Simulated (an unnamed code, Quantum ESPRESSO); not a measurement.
# Mode couplings of AlIr in the L11 ordering in a second program, part 2 of 6

Each step names its level of theory.

So far. Step 2 (Relaxing tightly for phonons): The largest force is now zero by symmetry and the largest stress component 5.9e-4 GPa. Step 3 (Ground state with pw.x): With these potentials, mesh and smearing the cell is at 0.69 GPa. The relaxed cell has a = 2.804, c = 12.047 Å (conventional setting).

The structure was built from a prototype and need not be the compound's stable phase.

## Step 4: Phonons and couplings with ph.x: Methfessel–Paxton smearing of 0.2 eV

Level of this step: DFT LDA, scalar-relativistic, plane waves, GBRV ultrasoft pseudopotentials (Quantum ESPRESSO).

ph.x gives each mode's frequency and linewidth; λ of a mode follows from Gaussian double-delta sums over the k mesh, here at four widths.

The input, ph.in:

```
phonons and couplings
 &inputph
    prefix='x',
    outdir='./tmp',
    tr2_ph=1.0d-15,
    fildyn='x.dyn',
    fildvscf='dvscf',
    ldisp=.true.,
    nq1=2,
    nq2=2,
    nq3=2,
    electron_phonon='simple',
    el_ph_ngauss=0,
    el_ph_sigma=0.00734986,
    el_ph_nsigma=4,
    alpha_mix(1)=0.5,
    amass(1)=26.9815,
    amass(2)=192.217,
 /
```

The run is started by

```bash
OMP_NUM_THREADS=1 mpirun -n 4 ph.x -nk 4 -in ph.in > ph.x.log
```

What it wrote:

```text
[banner, memory and clock lines left out]
Program PHONON v.7.5

     ./tmp/x.save/

     IMPORTANT: XC functional enforced from input :
     Exchange-correlation= PZ
                           (   1   1   0   0   0   0   0)
     Any further DFT definition will be discarded
     Please, verify this is what you really want

     G-vector sticks info

     negative rho (up, down):  3.118E-01 0.000E+00
     Reading collected, re-writing distributed wavefunctions in ./tmp/

     Dynamical matrices for ( 2, 2, 2)  uniform grid of q-points
     (   4 q-points):
       N         xq(1)         xq(2)         xq(3)
       1   0.000000000   0.000000000   0.000000000
       2   0.260186650   0.260186650  -0.831626147
       3   0.520373300  -0.571439497  -0.571439497
       4  -0.311252847  -0.311252847  -0.311252847

     Number and degeneracy of irreps per q-point
       N         xq(1)         xq(2)         xq(3)   N irreps
       1   0.000000000   0.000000000   0.000000000       4
        1   1   2   2
       2   0.260186650   0.260186650  -0.831626147       6
     No degeneracy
       3   0.520373300  -0.571439497  -0.571439497       6
     No degeneracy
       4  -0.311252847  -0.311252847  -0.311252847       4
        1   2   1   2

     Saving dvscf to file. Distribute only q points, not irreducible representations.

     Calculation of q =    0.0000000   0.0000000   0.0000000

     phonons and couplings

     bravais-lattice index     =            0
     lattice parameter (alat)  =       8.1819  a.u.
     unit-cell volume          =     184.5249 (a.u.)^3
     number of atoms/cell      =            2
     number of atomic types    =            2
     kinetic-energy cut-off    =      45.0000  Ry
     charge density cut-off    =     360.0000  Ry
     convergence threshold     =      1.0E-15
     beta                      =       0.5000
     number of iterations used =            4
     Exchange-correlation= PZ
                           (   1   1   0   0   0   0   0)

     celldm(1)=    8.18185  celldm(2)=    0.00000  celldm(3)=    0.00000
     celldm(4)=    0.00000  celldm(5)=    0.00000  celldm(6)=    0.00000

     crystal axes: (cart. coord. in units of alat)
               a(1) = (  0.8408  0.3828  0.3828 )
               a(2) = (  0.3828  0.8408  0.3828 )
               a(3) = (  0.3828  0.3828  0.8408 )

     reciprocal axes: (cart. coord. in units 2 pi/alat)
               b(1) = (  1.6633 -0.5204 -0.5204 )
               b(2) = ( -0.5204  1.6633 -0.5204 )
               b(3) = ( -0.5204 -0.5204  1.6633 )

     Atoms inside the unit cell:

     Cartesian axes

     site n.  atom      mass           positions (alat units)
        1  Al     26.9815   tau(    1) = (    0.00000    0.00000    0.00000  )
        2  Ir    192.2170   tau(    2) = (    0.80321    0.80321    0.80321  )

     Computing dynamical matrix for
                    q = (   0.0000000   0.0000000   0.0000000 )

     13 Sym.Ops. (with q -> -q+G )

     G cutoff =  610.4442  (  21267 G-vectors)     FFT grid: ( 50, 50, 50)
     G cutoff =  305.2221  (   7569 G-vectors)  smooth grid: ( 36, 36, 36)

     number of k points=    65  Methfessel-Paxton smearing, width (Ry)=  0.0147

     PseudoPot. # 1 for Al read from file:
     ./pseudo/Al.upf
     Pseudo is Ultrasoft + core correction, Zval =  3.0
     Using radial grid of  893 points,  3 beta functions with:
                l(1) =   0
                l(2) =   1
                l(3) =   2
     Q(r) pseudized with  8 coefficients,  rinner =    0.900   0.900   0.900
                                                       0.900   0.900

     PseudoPot. # 2 for Ir read from file:
     ./pseudo/Ir.upf
     Pseudo is Ultrasoft + core correction, Zval = 15.0
     Using radial grid of  983 points,  7 beta functions with:
                l(1) =   0
                l(2) =   0
                l(3) =   1
                l(4) =   1
                l(5) =   1
                l(6) =   2
                l(7) =   2
     Q(r) pseudized with  8 coefficients,  rinner =    1.400   1.400   1.400
                                                       1.400   1.400

     Mode symmetry, D_3d (-3m)  point group:

     Atomic displacements:
     There are    4 irreducible representations

     Representation     1      1 modes -  To be done

     Representation     2      1 modes -  To be done

     Representation     3      2 modes -  To be done

     Representation     4      2 modes -  To be done

     Alpha used in Ewald sum =   2.8000

     negative rho (up, down):  3.118E-01 0.000E+00

     Representation #   1 mode #   1

     Self-consistent Calculation

     Pert. #  1: Fermi energy shift (Ry) =     0.0000E+00     0.0000E+00

      thresh= 1.000E-02 alpha_mix =  0.500 |ddv_scf|^2 =  1.107E-06

     Pert. #  1: Fermi energy shift (Ry) =     0.0000E+00     0.0000E+00

      thresh= 1.052E-04 alpha_mix =  0.500 |ddv_scf|^2 =  2.375E-07

     Pert. #  1: Fermi energy shift (Ry) =     0.0000E+00     0.0000E+00

      thresh= 4.873E-05 alpha_mix =  0.500 |ddv_scf|^2 =  4.770E-09

     Pert. #  1: Fermi energy shift (Ry) =     0.0000E+00     0.0000E+00

      thresh= 6.906E-06 alpha_mix =  0.500 |ddv_scf|^2 =  1.808E-11

     Pert. #  1: Fermi energy shift (Ry) =     0.0000E+00     0.0000E+00

      thresh= 4.252E-07 alpha_mix =  0.500 |ddv_scf|^2 =  7.263E-13

     Pert. #  1: Fermi energy shift (Ry) =     0.0000E+00     0.0000E+00

      thresh= 8.522E-08 alpha_mix =  0.500 |ddv_scf|^2 =  1.326E-14

     Pert. #  1: Fermi energy shift (Ry) =     0.0000E+00     0.0000E+00

      thresh= 1.151E-08 alpha_mix =  0.500 |ddv_scf|^2 =  1.652E-16

     End of self-consistent calculation

     Convergence has been achieved

     Representation #   2 mode #   2

     Self-consistent Calculation

     Pert. #  1: Fermi energy shift (Ry) =     0.0000E+00     3.9183E-39

      thresh= 1.000E-02 alpha_mix =  0.500 |ddv_scf|^2 =  9.777E-05

     Pert. #  1: Fermi energy shift (Ry) =     0.0000E+00     1.9592E-39

      thresh= 9.888E-04 alpha_mix =  0.500 |ddv_scf|^2 =  2.040E-05

     Pert. #  1: Fermi energy shift (Ry) =     1.1029E-24     2.4489E-40

      thresh= 4.516E-04 alpha_mix =  0.500 |ddv_scf|^2 =  5.666E-08

     Pert. #  1: Fermi energy shift (Ry) =     0.0000E+00    -1.2245E-40

      thresh= 2.380E-05 alpha_mix =  0.500 |ddv_scf|^2 =  4.242E-10

     Pert. #  1: Fermi energy shift (Ry) =    -4.3082E-27     0.0000E+00

      thresh= 2.060E-06 alpha_mix =  0.500 |ddv_scf|^2 =  2.778E-11

     Pert. #  1: Fermi energy shift (Ry) =     4.3082E-27     3.8265E-42

      thresh= 5.271E-07 alpha_mix =  0.500 |ddv_scf|^2 =  4.234E-13

[...]
PseudoPot. # 2 for Ir read from file:
     ./pseudo/Ir.upf
     Pseudo is Ultrasoft + core correction, Zval = 15.0
     Using radial grid of  983 points,  7 beta functions with:
[...]
Q(r) pseudized with  8 coefficients,  rinner =    1.400   1.400   1.400
                                                       1.400   1.400

     atomic species   valence    mass     pseudopotential
     Al                3.00    26.98150     Al( 1.00)
     Ir               15.00   192.21700     Ir( 1.00)

     12 Sym. Ops., with inversion, found

   Cartesian axes

     site n.     atom                  positions (alat units)
         1        Al     tau(   1) = (   0.0000000   0.0000000   0.0000000  )
         2        Ir     tau(   2) = (   0.8032055   0.8032055   0.8032055  )

     number of k points=   130  Methfessel-Paxton smearing, width (Ry)=  0.0147

     Number of k-points >= 100: set verbosity='high' to print them.

     Dense  grid:    21267 G-vectors     FFT dimensions: (  50,  50,  50)

     Smooth grid:     7569 G-vectors     FFT dimensions: (  36,  36,  36)

     The potential is recalculated from file :
     ./tmp/_ph0/x.q_4/x.save/charge-density

     negative rho (up, down):  3.118E-01 0.000E+00
     Starting wfcs are   16 atomic +    2 random wfcs

     Band Structure Calculation
     Davidson diagonalization with overlap

     ethr =  5.56E-11,  avg # of iterations = 15.6

     End of band structure calculation

     Number of k-points >= 100: set verbosity='high' to print the bands.

     the Fermi energy is    17.2075 ev

     Writing config to output data dir ./tmp/_ph0/x.q_4/x.save/ :
     XML data file

     phonons and couplings

     bravais-lattice index     =            0
     lattice parameter (alat)  =       8.1819  a.u.
     unit-cell volume          =     184.5249 (a.u.)^3
     number of atoms/cell      =            2
     number of atomic types    =            2
     kinetic-energy cut-off    =      45.0000  Ry
     charge density cut-off    =     360.0000  Ry
     convergence threshold     =      1.0E-15
     beta                      =       0.5000
     number of iterations used =            4
     Exchange-correlation= PZ
                           (   1   1   0   0   0   0   0)

     celldm(1)=    8.18185  celldm(2)=    0.00000  celldm(3)=    0.00000
     celldm(4)=    0.00000  celldm(5)=    0.00000  celldm(6)=    0.00000

     crystal axes: (cart. coord. in units of alat)
               a(1) = (  0.8408  0.3828  0.3828 )
               a(2) = (  0.3828  0.8408  0.3828 )
               a(3) = (  0.3828  0.3828  0.8408 )

     reciprocal axes: (cart. coord. in units 2 pi/alat)
               b(1) = (  1.6633 -0.5204 -0.5204 )
               b(2) = ( -0.5204  1.6633 -0.5204 )
               b(3) = ( -0.5204 -0.5204  1.6633 )

     Atoms inside the unit cell:

     Cartesian axes

     site n.  atom      mass           positions (alat units)
        1  Al     26.9815   tau(    1) = (    0.00000    0.00000    0.00000  )
        2  Ir    192.2170   tau(    2) = (    0.80321    0.80321    0.80321  )

     Computing dynamical matrix for
                    q = (  -0.3112528  -0.3112528  -0.3112528 )

     13 Sym.Ops. (with q -> -q+G )

     G cutoff =  610.4442  (  21267 G-vectors)     FFT grid: ( 50, 50, 50)
     G cutoff =  305.2221  (   7569 G-vectors)  smooth grid: ( 36, 36, 36)

     number of k points=   130  Methfessel-Paxton smearing, width (Ry)=  0.0147

     PseudoPot. # 1 for Al read from file:
     ./pseudo/Al.upf
     Pseudo is Ultrasoft + core correction, Zval =  3.0
     Using radial grid of  893 points,  3 beta functions with:
[...]
l(3) =   2
     Q(r) pseudized with  8 coefficients,  rinner =    0.900   0.900   0.900
                                                       0.900   0.900

     PseudoPot. # 2 for Ir read from file:
     ./pseudo/Ir.upf
     Pseudo is Ultrasoft + core correction, Zval = 15.0
     Using radial grid of  983 points,  7 beta functions with:
                l(1) =   0
                l(2) =   0
                l(3) =   1
                l(4) =   1
                l(5) =   1
                l(6) =   2
                l(7) =   2
     Q(r) pseudized with  8 coefficients,  rinner =    1.400   1.400   1.400
                                                       1.400   1.400

     Mode symmetry, D_3d (-3m)  point group:

     Atomic displacements:
     There are    4 irreducible representations

     Representation     1      1 modes -  To be done

     Representation     2      2 modes -  To be done

     Representation     3      1 modes -  To be done

     Representation     4      2 modes -  To be done

     Alpha used in Ewald sum =   2.8000

     negative rho (up, down):  3.118E-01 0.000E+00

     Representation #   1 mode #   1

     Self-consistent Calculation

[...]
End of self-consistent calculation

     Convergence has been achieved

     Representation #   2 modes #   2   3

     Self-consistent Calculation

[...]
End of self-consistent calculation

     Convergence has been achieved

     Representation #   3 mode #   4

     Self-consistent Calculation

[...]
thresh= 4.215E-08 alpha_mix =  0.500 |ddv_scf|^2 =  1.808E-14

      thresh= 1.345E-08 alpha_mix =  0.500 |ddv_scf|^2 =  2.015E-16

     End of self-consistent calculation

     Convergence has been achieved

     Representation #   4 modes #   5   6

     Self-consistent Calculation

      thresh= 1.000E-02 alpha_mix =  0.500 |ddv_scf|^2 =  1.380E-08

      thresh= 1.175E-05 alpha_mix =  0.500 |ddv_scf|^2 =  2.914E-09

      thresh= 5.398E-06 alpha_mix =  0.500 |ddv_scf|^2 =  9.023E-12

      thresh= 3.004E-07 alpha_mix =  0.500 |ddv_scf|^2 =  1.088E-13

      thresh= 3.298E-08 alpha_mix =  0.500 |ddv_scf|^2 =  7.155E-15

      thresh= 8.458E-09 alpha_mix =  0.500 |ddv_scf|^2 =  5.153E-16

     End of self-consistent calculation

     Convergence has been achieved

     Number of q in the star =    1
     List of q in the star:
          1  -0.311252847  -0.311252847  -0.311252847

     Diagonalizing the dynamical matrix

     q = (   -0.311252847  -0.311252847  -0.311252847 )

 **************************************************************************
     freq (    1) =       1.170951 [THz] =      39.058737 [cm-1]
     freq (    2) =       1.170951 [THz] =      39.058737 [cm-1]
     freq (    3) =       4.108553 [THz] =     137.046570 [cm-1]
     freq (    4) =       5.867303 [THz] =     195.712164 [cm-1]
     freq (    5) =       5.867303 [THz] =     195.712164 [cm-1]
     freq (    6) =      11.090804 [THz] =     369.949388 [cm-1]
 **************************************************************************

     Mode symmetry, D_3d (-3m)  point group:

     freq (   1-   2) =         39.1  [cm-1]   --> E_g  L_3
     freq (   3-   3) =        137.0  [cm-1]   --> A_1g L_1
     freq (   4-   5) =        195.7  [cm-1]   --> E_u  L_3'
     freq (   6-   6) =        369.9  [cm-1]   --> A_2u L_2'

     Gaussian Broadening:   0.007 Ry, ngauss=   0
     DOS =  9.835439 states/spin/Ry/Unit Cell at Ef= 17.206342 eV
     double delta at Ef =559.555366
[...]
Gaussian Broadening:   0.015 Ry, ngauss=   0
     DOS = 10.319930 states/spin/Ry/Unit Cell at Ef= 17.201005 eV
     double delta at Ef =450.111489
[...]
Gaussian Broadening:   0.022 Ry, ngauss=   0
     DOS =  9.708350 states/spin/Ry/Unit Cell at Ef= 17.195207 eV
     double delta at Ef =321.241955
[...]
lambda(    5)=  0.0129   gamma=    4.10 GHz
     lambda(    6)=  0.0891   gamma=  101.61 GHz

     Gaussian Broadening:   0.029 Ry, ngauss=   0
     DOS =  8.925608 states/spin/Ry/Unit Cell at Ef= 17.190602 eV
     double delta at Ef =241.829065
     lambda(    1)=  0.8637   gamma=   10.09 GHz
     lambda(    2)=  0.8637   gamma=   10.09 GHz
     lambda(    3)=  0.0480   gamma=    6.91 GHz
     lambda(    4)=  0.0114   gamma=    3.35 GHz
     lambda(    5)=  0.0114   gamma=    3.35 GHz
     lambda(    6)=  0.0715   gamma=   74.98 GHz
```

Numbers from this step:

```yaml
highest_frequency_solved_or_plainly_interpolated: 369.9 cm⁻¹
omega_log_against_width: 8.453, 9.65, 10.13, 10.39 meV, at widths 0.1 to 0.4 eV
```

As ph.x prints them, no sum rule imposed; at the zone centre the sum is no linewidth. Double-delta sums:

| q1 | q2 | q3 | star | mode | omega (meV) | lambda_q, sigma 0.1 eV | lambda_q, sigma 0.2 eV | lambda_q, sigma 0.3 eV | lambda_q, sigma 0.4 eV | half width at sigma 0.2 (meV) |
| --- | --- | --- | --- | --- | --- | --- | --- | --- | --- | --- |
| 0 | 0 | 0 | 1 | 1 | -0.8488 | 0 | 0 | 0 | 0 | 0 |
| 0 | 0 | 0 | 1 | 2 | -0.8488 | 0 | 0 | 0 | 0 | 0 |
| 0 | 0 | 0 | 1 | 3 | -0.7213 | 0 | 0 | 0 | 0 | 0 |
| 0 | 0 | 0 | 1 | 4 | 23.42 | 0 | 1.00e-4 | 3.00e-4 | 7.00e-4 | 8.27e-5 |
| 0 | 0 | 0 | 1 | 5 | 23.42 | 0 | 1.00e-4 | 3.00e-4 | 7.00e-4 | 8.27e-5 |
| 0 | 0 | 0 | 1 | 6 | 44.24 | 0 | 0 | 3.00e-4 | 0.0011 | 4.14e-5 |
| 0 | 0 | -0.5 | 3 | 1 | 12.61 | 0.0893 | 0.0891 | 0.0824 | 0.0791 | 0.03375 |
| 0 | 0 | -0.5 | 3 | 2 | 13.77 | 0.1435 | 0.0621 | 0.0588 | 0.0632 | 0.02804 |
| 0 | 0 | -0.5 | 3 | 3 | 18.49 | 0.4352 | 0.386 | 0.3283 | 0.275 | 0.3146 |
| 0 | 0 | -0.5 | 3 | 4 | 31.32 | 0.0312 | 0.015 | 0.0132 | 0.0122 | 0.03507 |
| 0 | 0 | -0.5 | 3 | 5 | 42.74 | 0.3114 | 0.1208 | 0.093 | 0.0882 | 0.526 |
| 0 | 0 | -0.5 | 3 | 6 | 44.65 | 0.0204 | 0.009 | 0.0084 | 0.0087 | 0.04256 |
| 0 | -0.5 | -0.5 | 3 | 1 | 9.218 | 1.683 | 1.018 | 0.7846 | 0.6484 | 0.2061 |
| 0 | -0.5 | -0.5 | 3 | 2 | 13.03 | 0.4085 | 0.137 | 0.0908 | 0.0738 | 0.05546 |
| 0 | -0.5 | -0.5 | 3 | 3 | 13.77 | 0.515 | 0.3955 | 0.3101 | 0.2525 | 0.1787 |
| 0 | -0.5 | -0.5 | 3 | 4 | 29.32 | 0.0134 | 0.0106 | 0.0128 | 0.0136 | 0.02179 |
| 0 | -0.5 | -0.5 | 3 | 5 | 41.07 | 0.0083 | 0.0133 | 0.014 | 0.0133 | 0.0536 |
| 0 | -0.5 | -0.5 | 3 | 6 | 44.68 | 0.0013 | 0.0024 | 0.0032 | 0.0037 | 0.01137 |
| -0.5 | -0.5 | -0.5 | 1 | 1 | 4.843 | 4.71 | 1.65 | 1.093 | 0.8637 | 0.09218 |
| -0.5 | -0.5 | -0.5 | 1 | 2 | 4.843 | 4.71 | 1.65 | 1.093 | 0.8637 | 0.09218 |
| -0.5 | -0.5 | -0.5 | 1 | 3 | 16.99 | 0.1625 | 0.0642 | 0.0531 | 0.048 | 0.04417 |
| -0.5 | -0.5 | -0.5 | 1 | 4 | 24.27 | 0.0213 | 0.0151 | 0.0129 | 0.0114 | 0.02113 |
| -0.5 | -0.5 | -0.5 | 1 | 5 | 24.27 | 0.0213 | 0.0151 | 0.0129 | 0.0114 | 0.02113 |
| -0.5 | -0.5 | -0.5 | 1 | 6 | 45.87 | 0.1143 | 0.1131 | 0.0891 | 0.0715 | 0.5672 |

Mean over the q mesh without its centre; few wavevectors enter, so none of the widths can be taken as converged. Table of coupling constant λ, lambda by Gaussian width:

| Gaussian width (eV) | coupling constant λ, lambda |
| --- | --- |
| 0.100 | 2.96 |
| 0.200 | 1.47 |
| 0.300 | 1.11 |
| 0.400 | 0.923 |

λ runs from 2.96 at 0.1 eV to 0.923 at 0.4 eV.

(Continued in part 3 of 6.)

[Logs are printed without paths, hosts, clocks, repeated set-up lines and the standing remarks that a program may print on its own settings, such as how far it seeks lower states.]

[Hosts, paths, dates, database ids (printed as entryN), source tags and the programs' standing remarks are cut or masked in the printed files.]
